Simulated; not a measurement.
# Structural relaxation of random alloy of the zinc-blende GaAs-InAs line, x = 0.25 (64 atoms)

Wanted: the relaxed structure of random alloy of the zinc-blende GaAs-InAs line, x = 0.25 (64 atoms) and its electronic structure.

Main program and level: unnamed code; Kohn-Sham DFT, PBE, PAW (set soft_2), plane waves.

### 1. The starting structure

The cell holds 64 atoms: 24 Ga, 32 As and 8 In. Its edges and angles: a = 11.720 Å, b = 11.720 Å, c = 11.720 Å, α = 90.0°, β = 90.0°, γ = 90.0°. It derives from GaAs (zinc-blende GaAs-InAs) and InAs, repeated 2×2×2. Zinc-blende GaAs-InAs: 64 atoms, 8 of 32 Ga sites given to In at random, cell and internal coordinates interpolated linearly between the end members (Vegard's rule); not relaxed, displaced by a Gaussian of 0.02 Å. Lattice constants are starting values near those of PBE.

Limits known from the start: The host structure and its lattice constant were typed by rule, without a check against the phase diagram. Only the Γ point is sampled in the main run, in a cell whose shortest periodic width is 12 Å.

### 2. Single point at the start

The forces at the start show how far the geometry lies from a minimum of this functional.

The input, input.yaml:

```yaml
crystal:
  lattice:
    - [11.72, 0.0, 0.0]
    - [0.0, 11.72, 0.0]
    - [0.0, 0.0, 11.72]
  atoms:
    - { symbol: Ga, position: [0.00277, 0.99896, 0.9991] }
    - { symbol: As, position: [0.12317, 0.12648, 0.12107] }
    - { symbol: Ga, position: [0.00298, 0.2487, 0.25054] }
    - { symbol: As, position: [0.12457, 0.3775, 0.37148] }
    - { symbol: Ga, position: [0.24945, 0.99934, 0.25193] }
    - { symbol: As, position: [0.37312, 0.12471, 0.3735] }
    - { symbol: Ga, position: [0.25007, 0.25099, 0.99812] }
    - { symbol: As, position: [0.37695, 0.37654, 0.12586] }
    - { symbol: In, position: [0.00154, 0.99883, 0.49979] }
    - { symbol: As, position: [0.1234, 0.12454, 0.62591] }
    - { symbol: Ga, position: [0.99882, 0.24932, 0.74883] }
    - { symbol: As, position: [0.12356, 0.37385, 0.87498] }
    - { symbol: Ga, position: [0.24809, 0.0004, 0.75283] }
    - { symbol: As, position: [0.37627, 0.12467, 0.87349] }
    - { symbol: Ga, position: [0.24872, 0.25289, 0.50009] }
    - { symbol: As, position: [0.37391, 0.37533, 0.62858] }
    - { symbol: Ga, position: [0.00021, 0.50105, 0.00051] }
    - { symbol: As, position: [0.1244, 0.62305, 0.1244] }
    - { symbol: In, position: [0.99964, 0.751, 0.25143] }
    - { symbol: As, position: [0.12659, 0.87549, 0.37651] }
    - { symbol: Ga, position: [0.24871, 0.50214, 0.25088] }
    - { symbol: As, position: [0.37449, 0.62583, 0.37487] }
    - { symbol: Ga, position: [0.25193, 0.75259, 0.00373] }
    - { symbol: As, position: [0.37262, 0.87254, 0.12414] }
    - { symbol: In, position: [0.00027, 0.5015, 0.50054] }
    - { symbol: As, position: [0.12155, 0.62448, 0.62641] }
    - { symbol: In, position: [0.00039, 0.7513, 0.74962] }
    - { symbol: As, position: [0.12466, 0.87532, 0.8757] }
    - { symbol: Ga, position: [0.25034, 0.5002, 0.74886] }
    - { symbol: As, position: [0.37564, 0.62521, 0.87693] }
    - { symbol: In, position: [0.25205, 0.75032, 0.49936] }
    - { symbol: As, position: [0.37391, 0.87572, 0.62513] }
    - { symbol: Ga, position: [0.49941, 7.0e-05, 0.99894] }
    - { symbol: As, position: [0.62619, 0.12424, 0.12709] }
    - { symbol: Ga, position: [0.50069, 0.25101, 0.24813] }
    - { symbol: As, position: [0.62529, 0.37626, 0.37337] }
    - { symbol: Ga, position: [0.74955, 6.0e-05, 0.24766] }
    - { symbol: As, position: [0.87554, 0.12644, 0.37353] }
    - { symbol: Ga, position: [0.7506, 0.24776, 0.99993] }
    - { symbol: As, position: [0.87224, 0.37691, 0.1257] }
    - { symbol: Ga, position: [0.49996, 0.99868, 0.50217] }
    - { symbol: As, position: [0.62836, 0.12183, 0.62711] }
    - { symbol: Ga, position: [0.50278, 0.25058, 0.74795] }
    - { symbol: As, position: [0.62647, 0.37469, 0.87397] }
    - { symbol: Ga, position: [0.7479, 0.00094, 0.75135] }
    - { symbol: As, position: [0.87394, 0.12589, 0.87305] }
    - { symbol: Ga, position: [0.75137, 0.25008, 0.49968] }
    - { symbol: As, position: [0.87483, 0.37648, 0.62628] }
    - { symbol: Ga, position: [0.5009, 0.50023, 0.00013] }
    - { symbol: As, position: [0.62606, 0.6254, 0.12616] }
    - { symbol: Ga, position: [0.49947, 0.74584, 0.25177] }
    - { symbol: As, position: [0.62873, 0.87575, 0.37483] }
    - { symbol: In, position: [0.74977, 0.4998, 0.25003] }
    - { symbol: As, position: [0.87309, 0.62412, 0.3733] }
    - { symbol: Ga, position: [0.75042, 0.74949, 0.00085] }
    - { symbol: As, position: [0.8747, 0.87668, 0.12536] }
    - { symbol: In, position: [0.50374, 0.49676, 0.4989] }
    - { symbol: As, position: [0.62654, 0.62931, 0.62458] }
    - { symbol: In, position: [0.50007, 0.74961, 0.75227] }
    - { symbol: As, position: [0.62451, 0.87616, 0.87445] }
    - { symbol: Ga, position: [0.74783, 0.50054, 0.75086] }
    - { symbol: As, position: [0.87721, 0.62481, 0.87395] }
    - { symbol: Ga, position: [0.75096, 0.75041, 0.50048] }
    - { symbol: As, position: [0.87488, 0.87698, 0.62563] }
kpoints:
  mp_grid: { grid: [1, 1, 1] }
hamiltonian:
  xc: pbe
scf:
  occupations: { method: fermi_dirac, width: 0.025 }
output:
  forces: true
```

Launch:

```
$ dft run input.yaml --threads 4 --pin off --max-ram 8192MiB --backend cpu --events-out ev --progress --plain --runs-dir out
```

Numbers of over 12 decimals in the logs are rounded to 6 here.

The program printed:

```text
Engine: dft, aarch64-unknown-linux-gnu
Pseudopotentials: kind: paw
Pseudopotential: Ga, paw, valence charge 13, recommended cutoff 420 eV (normal), Ga.paw
Pseudopotential: As, paw, valence charge 15, recommended cutoff 420 eV (normal), As.paw
Pseudopotential: In, paw, valence charge 13, recommended cutoff 420 eV (normal), In.paw
[... 5 lines on functional and potentials left out ...]
Crystal: 64 atoms, lattice volume = 1609.840 Å³
Basis set: ecut = 420 eV, 31439 PW (Γ), exchange–correlation on 160×160×160 points (8 copies of the dense FFT grid, shifted against one another)
Bands: 512, of which v1, the nominal top of the filled ones, is band 448 counted from 1 (447 counted from 0)
Symmetry: 1 space group operations
Space group: P1 (ITA 1), of the structure as read, at distance tolerance 1.2e-4 Å
k-points: 1
[... 7 lines on functional and potentials left out ...]
Initial density: superposition of atomic densities (neutral atoms: chi_scale 0, normalization atom), corrected by the library's trained network
Initial wavefunctions: pseudopotential atomic-orbital guess
Functional: x = pbe(κ = 0.804, μ = 0.219515), c = pbe(β = 0.066725)
SCF iter   1: F=—  HF=-290983.603408 eV  |F-HF|=—  |Δ(HF+E_count)|=         —  Δρ=1.08e-3  dr2=2.84e-2  ethr=1.77e-3  ⟨swp⟩=6.0  Hψ=1822  notcnv=0
preconditioner: auto → LDOS  [metal: Δε(μ)=0.032 eV  Ē_g=13.538 eV  σ=0.025 eV  W_gap=0.30  n_scr=436 (ndim 8)  ℏωp=22.2 eV  f_vac=0.108  D(μ)=48.34/eV (n_scr^D=340)  β→1.0]
SCF iter   2: F=—  HF=-290983.579438 eV  |F-HF|=—  |Δ(HF+E_count)|=   2.40e-2  Δρ=8.67e-4  dr2=1.17e-2  ethr=3.17e-6  ⟨swp⟩=2.0  Hψ=1057  notcnv=0  defer=53
SCF iter   3: F=—  HF=-290983.573292 eV  |F-HF|=—  |Δ(HF+E_count)|=   6.15e-3  Δρ=2.32e-4  dr2=1.68e-3  ethr=1.31e-6  ⟨swp⟩=2.0  Hψ=908  notcnv=0  defer=53
SCF iter   4: F=—  HF=-290983.572875 eV  |F-HF|=—  |Δ(HF+E_count)|=   4.18e-4  Δρ=1.04e-4  dr2=6.85e-4  ethr=1.88e-7  ⟨swp⟩=2.0  Hψ=748  notcnv=0  defer=53
SCF iter   5: F=—  HF=-290983.572822 eV  |F-HF|=—  |Δ(HF+E_count)|=   5.32e-5  Δρ=6.80e-5  dr2=3.36e-4  ethr=7.65e-8  ⟨swp⟩=3.0  Hψ=908  notcnv=0  defer=53
SCF iter   6: F=—  HF=-290983.572763 eV  |F-HF|=—  |Δ(HF+E_count)|=   5.87e-5  Δρ=3.27e-5  dr2=7.09e-5  ethr=3.75e-8  ⟨swp⟩=2.0  Hψ=701  notcnv=0  defer=53
SCF iter   7: F=—  HF=-290983.572825 eV  |F-HF|=—  |Δ(HF+E_count)|=   6.17e-5  Δρ=1.48e-5  dr2=7.20e-6  ethr=7.92e-9  ⟨swp⟩=2.0  Hψ=623  notcnv=0  defer=53
SCF iter   8: F=—  HF=-290983.572823 eV  |F-HF|=—  |Δ(HF+E_count)|=   1.17e-6  Δρ=6.49e-6  dr2=1.73e-6  ethr=8.04e-10  ⟨swp⟩=2.0  Hψ=748  notcnv=0  defer=53
SCF iter   9: F=—  HF=-290983.572823 eV  |F-HF|=—  |Δ(HF+E_count)|=   8.32e-9  Δρ=2.63e-6  dr2=6.24e-7  ethr=1.93e-10  ⟨swp⟩=2.0  Hψ=908  notcnv=0  defer=53
SCF iter  10: F=—  HF=-290983.572823 eV  |F-HF|=—  |Δ(HF+E_count)|=   8.69e-8  Δρ=1.73e-6  dr2=2.71e-7  ethr=6.97e-11  ⟨swp⟩=2.0  Hψ=908  notcnv=0  defer=53
SCF iter  11: F=-290983.572823 eV  HF=-290983.572823 eV  |F-HF|=8.57e-8  |Δ(HF+E_count)|=   2.96e-8  Δρ=1.17e-6  dr2=8.01e-8  ethr=1.12e-11  ⟨swp⟩=2.0  Hψ=1401  notcnv=0
SCF 1 converged in 11 iterations: F = -290983.572823 eV  dr2 = 8.01e-8
  greatest PAW one-centre occupation: 0.999 electrons in one spin orbital (limit 2), on the As atom at site 35 (counted from 0), in its partial waves of l = 2
SCF converged after 11 iterations
Free energy (F): -290983.572823 eV
Harris-Foulkes:  -290983.572823 eV  (|F-HF|=8.57e-8)
Internal energy: -290983.480472 eV  (E = F + TS)
E sigma→0 (E₀):  -290983.526648 eV
Entropy (-TS):   -0.092351 eV (-1.443 meV/atom)
Fermi energy:    7.458434 eV
--- Per-component energies (eV) ---
  E_band       = -10485.727732
  E_kinetic    = 8021.091031
  E_local      = -122942.351639  (includes V_loc(G=0)·N_el)
  E_nonlocal   = -8326.409900
  E_hartree    = 61182.285264
  E_xc         = -5904.229552
  E_vxc        = -4707.138635  (∫ρ·V_xc dr)
  E_paw        = -139711.355830  (= ΣΔE_a)
  E_vpaw       = -4895.494436  (= ΣTr[D̂ρ^β])
  E_aug_tail   = -0.002061  (compensation charges beyond the density's cutoff)
  E_ewald      = -83302.507786
  E_smearing   = -0.092351  (= −TS)
  E_closure    = 0.000000  (closes the sum)
  Σ components = -290983.572823   (vs F -290983.572823, Δ=0.00e0)
--- Forces (eV/Å), atoms counted from 1 ---
  atom   1  Ga    -0.34505197     0.12772688    -0.02982262
  atom   2  As     0.27357513    -0.12747629     0.28966681
  atom   3  Ga    -0.27113224     0.15537997    -0.21780606
  atom   4  As     0.69372693    -0.75530813    -0.38259170
  atom   5  Ga    -0.04252587     0.08366817    -0.32692672
  atom   6  As     0.21066203     0.16152983     0.21264111
  atom   7  Ga     0.17434925    -0.01716223     0.08446517
  atom   8  As    -0.23994011    -0.00037957    -0.11653772
  atom   9  In    -0.28939044     0.26437016    -0.05737041
  atom  10  As     0.86407247     0.88152269     0.64870469
  atom  11  Ga     0.02140058     0.04503630     0.07599159
  atom  12  As     0.03026625     0.18095555    -0.11103463
  atom  13  Ga     0.13557969     0.02687970    -0.14768522
  atom  14  As    -0.03703916     0.17047967     0.03968631
[...]
atom  63  Ga     0.14315404     0.08465803    -0.04516077
  atom  64  As    -1.50521782    -0.07645587    -0.00406167
  max |Σ_I F_I| component: 1.46e-6 eV/Å
```

It took 30 s on 4 threads of Arm Neoverse V1, shared host; peak memory 2.4 GiB.

The run gave:

- free energy: -290983.5728 eV
- free energy per atom: -4546.6183 eV/atom
- SCF cycles: 11
- r.m.s. force component: 0.4724 eV/Å
- longest force: 1.905 eV/Å
- Fermi energy: 7.458 eV

The r.m.s. force component of 0.47 eV/Å sets the starting point.

Length of the force by element:

| element | coordination | atoms | mean length of the force (eV/Å) | spread | least | most |
| --- | --- | --- | --- | --- | --- | --- |
| As | all | 32 | 0.994 | 0.505 | 0.179 | 1.90 |
| Ga | all | 24 | 0.252 | 0.119 | 0.0734 | 0.589 |
| In | all | 8 | 0.341 | 0.184 | 0.0979 | 0.718 |

### 3. Cell and atoms relaxed

Cell and atoms are freed together, to release stress as well as forces.

Edit input.yaml of step 2 so:

```diff
@@ -15 +15,5 @@
   forces: true
+relax:
+  f_tol: 0.04
+  max_steps: 150
+  cell: {}
```

The program printed:

```text
[...]
Crystal: 64 atoms, lattice volume = 1609.840 Å³
Basis set: ecut = 420 eV, 31439 PW (Γ), exchange–correlation on 160×160×160 points (8 copies of the dense FFT grid, shifted against one another)
Bands: 538, of which v1, the nominal top of the filled ones, is band 448 counted from 1 (447 counted from 0)
Symmetry: 1 space group operations
[...]
k-points: 1
[...]
SCF iter   1: F=—  HF=-290983.602473 eV  |F-HF|=—  |Δ(HF+E_count)|=         —  Δρ=1.08e-3  dr2=2.84e-2  ethr=1.77e-3  ⟨swp⟩=6.0  Hψ=1973  notcnv=0
[...]
SCF iter  11: F=-290983.572823 eV  HF=-290983.572823 eV  |F-HF|=8.66e-8  |Δ(HF+E_count)|=   2.91e-8  Δρ=1.17e-6  dr2=8.11e-8  ethr=1.12e-11  ⟨swp⟩=2.0  Hψ=1427  notcnv=0
SCF 1 converged in 11 iterations: F = -290983.572823 eV  dr2 = 8.11e-8
[...]
relax step   1: F+E_penalty+E_count = -290983.57282322 eV  Δ(F+E_penalty+E_count) = +0.000e0 eV  max|allowed force component| = 1.903e0 eV/Å  Δτ_max = 0.0000 Å  P = +1.830 GPa  Ω = 1609.840 Å³  (11 SCF iters, dr2 threshold 1.00e-7 eV, accepted)
[...]
relax step   2: F+E_penalty+E_count = -290985.94877771 eV  Δ(F+E_penalty+E_count) = -2.376e0 eV  max|allowed force component| = 1.745e-1 eV/Å  Δτ_max = 0.1949 Å  P = -0.495 GPa  Ω = 1656.797 Å³  energy of the carried Pulay correction = -9.257e-3 eV  (10 SCF iters, dr2 threshold 6.40e-6 eV, accepted)
[...]
relax step   3: F+E_penalty+E_count = -290986.02541109 eV  Δ(F+E_penalty+E_count) = -7.663e-2 eV  max|allowed force component| = 8.069e-2 eV/Å  Δτ_max = 0.0556 Å  P = +0.010 GPa  Ω = 1641.088 Å³  energy of the carried Pulay correction = -6.190e-3 eV  (8 SCF iters, dr2 threshold 1.90e-6 eV, accepted)
[...]
relax step   4: F+E_penalty+E_count = -290985.83398450 eV  Δ(F+E_penalty+E_count) = +1.914e-1 eV  max|allowed force component| = 2.744e-1 eV/Å  Δτ_max = 0.0727 Å  P = +0.001 GPa  Ω = 1637.720 Å³  energy of the carried Pulay correction = -5.528e-3 eV  (8 SCF iters, dr2 threshold 4.07e-7 eV, rejected (line search))
[...]
relax step   5: F+E_penalty+E_count = -290986.03604882 eV  Δ(F+E_penalty+E_count) = -1.064e-2 eV  max|allowed force component| = 1.893e-2 eV/Å  Δτ_max = 0.0205 Å  P = -0.005 GPa  Ω = 1641.244 Å³  energy of the carried Pulay correction = -6.220e-3 eV  (11 SCF iters, accepted)
[...]
relax step   6: F+E_penalty+E_count = -290986.03687875 eV  Δ(F+E_penalty+E_count) = -8.299e-4 eV  max|allowed force component| = 2.475e-2 eV/Å  Δτ_max = 0.0111 Å  P = -0.009 GPa  Ω = 1640.905 Å³  energy of the carried Pulay correction = -6.154e-3 eV  (7 SCF iters, dr2 threshold 6.80e-9 eV, accepted)
[...]
relax step   7: F+E_penalty+E_count = -290986.04364904 eV  Δ(F+E_penalty+E_count) = -6.770e-3 eV  max|allowed force component| = 2.474e-2 eV/Å  Δτ_max = 0.0000 Å  P = -0.009 GPa  Ω = 1640.905 Å³  stress off target by 3.25e-2 GPa  SCF on the basis re-selected at this cell (its energy is not comparable with the rows above)  (7 SCF iters)
basis re-selected at this cell: Δ(F+E_penalty+E_count) = -6.770e-3 eV, ΔP = +0.000 GPa vs the last step (what re-selecting the basis moved, of the pressure what is left beyond the Pulay correction that the steps carried, after the strain that the cell walked since its last selection, [...]
SCF converged after 7 iterations
Free energy (F): -290986.043649 eV
[...]
Internal energy: -290986.018928 eV  (E = F + TS)
E sigma→0 (E₀):  -290986.031288 eV
Entropy (-TS):   -0.024721 eV (-0.386 meV/atom)
Fermi energy:    7.227676 eV
[...]
--- Forces (eV/Å), atoms counted from 1 ---
  atom   1  Ga    -0.00791659     0.01614304    -0.01537321
  atom   2  As     0.01074340    -0.02036112     0.01479663
  atom   3  Ga    -0.00698977     0.02269608    -0.00850523
  atom   4  As     0.00721977    -0.02237088     0.00715580
  atom   5  Ga    -0.01384402     0.01706732    -0.00888166
  atom   6  As     0.01183983    -0.01642055     0.01318517
  atom   7  Ga    -0.00729130     0.02224710    -0.01247848
  atom   8  As     0.00746602    -0.02429775     0.00933891
  atom   9  In    -0.00622366     0.01063240    -0.00886834
  atom  10  As     0.00757957    -0.01860134     0.01449740
  atom  11  Ga    -0.00585177     0.02310874    -0.01253777
  atom  12  As     0.00066098    -0.02170744     0.00980069
  atom  13  Ga    -0.00780404     0.01293077    -0.01377150
  atom  14  As     0.00970108    -0.01902500     0.01554251
[...]
atom  63  Ga     0.00188851     0.01527063    -0.01318701
  atom  64  As     0.00132849    -0.00850863     0.01411736
  max |Σ_I F_I| component: 1.68e-6 eV/Å
--- Stress (GPa, compression-positive) ---
       -0.016307       0.010408      -0.012493
        0.010408      -0.001823       0.009940
       -0.012493       0.009940      -0.009486
  P = ⅓ Tr σ = -0.0092 GPa (-0.092 kbar)
--- Relaxed structure (6 steps of the walk, 5 accepted, 1 SCFs on fresh bases) ---
  F+E_penalty+E_count = -290986.04364904 eV   max|allowed force component| = 2.474e-2 eV/Å   (the final SCF, on the basis selected at the relaxed cell)
  cell:  # Å, volume = 1640.9049 Å³
    - [11.776655, 0.051526, -0.070457]
    - [0.051526, 11.821371, 0.043626]
    - [-0.070457, 0.043626, 11.787547]
  atoms:
    - { symbol: Ga, position: [0.00174568, 1.002519, 1.000540] }
    - { symbol: As, position: [0.125802, 0.126266, 0.122982] }
    - { symbol: Ga, position: [0.00353197, 0.247277, 0.247095] }
    - { symbol: As, position: [0.131599, 0.368518, 0.367220] }
[...]
- { symbol: As, position: [0.861990, 0.879007, 0.625892] }
```

It took 3.4 min on 4 threads; peak memory 2.5 GiB.

Relaxation path:

| step | energy less that of the first step (eV) | largest force component (eV/Å) | pressure (GPa) | volume (Å³) |
| --- | --- | --- | --- | --- |
| 1 | 0.0000 | 1.9026 | 1.83 | 1609.84 |
| 2 | -2.3760 | 0.1745 | -0.49 | 1656.80 |
| 3 | -2.4526 | 0.0807 | 0.01 | 1641.09 |
| 4 | -2.2612 | 0.2744 | 0.00 | 1637.72 |
| 5 | -2.4632 | 0.0189 | 0.00 | 1641.24 |
| 6 | -2.4641 | 0.0248 | -0.01 | 1640.90 |
| 7* | -2.4708 | 0.0247 | -0.01 | 1640.90 |

Relaxation steps marked * repeat the geometry before them on a plane-wave basis chosen anew for their cell, so energy and pressure can jump there. Relaxation step 4 was tried and not accepted.

| cell as run | before | after | change |
| --- | --- | --- | --- |
| a (Å) | 11.720 | 11.777 | +0.5 % |
| b (Å) | 11.720 | 11.822 | +0.9 % |
| c (Å) | 11.720 | 11.788 | +0.6 % |
| α (°) | 90.00 | 89.58 | -0.5 % |
| β (°) | 90.00 | 90.68 | +0.8 % |
| γ (°) | 90.00 | 89.50 | -0.6 % |
| volume (Å³/atom) | 25.15 | 25.64 | +1.9 % |

The atoms that moved most (Å, as changes of fractional coordinates times the final cell):

| atom | dx | dy | dz | length |
| --- | --- | --- | --- | --- |
| As22 | 0.018 | -0.008 | -0.197 | 0.198 |
| As32 | 0.017 | 0.192 | 0.002 | 0.193 |
| As20 | 0.039 | 0.131 | -0.128 | 0.187 |
| As50 | -0.107 | 0.091 | -0.115 | 0.181 |
| As62 | -0.110 | -0.076 | 0.110 | 0.173 |
| As40 | 0.109 | -0.089 | -0.097 | 0.171 |
| As36 | -0.021 | -0.169 | -0.003 | 0.171 |
| As56 | -0.086 | 0.096 | -0.106 | 0.167 |

The relaxation changed the energy by -38.6 meV/atom, and atoms moved by 0.11 Å r.m.s., 0.20 Å at most.

[end of part 1 of 3]

[Logs are printed without paths, hosts, clocks, repeated set-up lines and the standing remarks that a program may print on its own settings, such as how far it seeks lower states.]

[Hosts, paths, dates, database ids (printed as entryN), source tags and the programs' standing remarks are cut or masked in the printed files.]
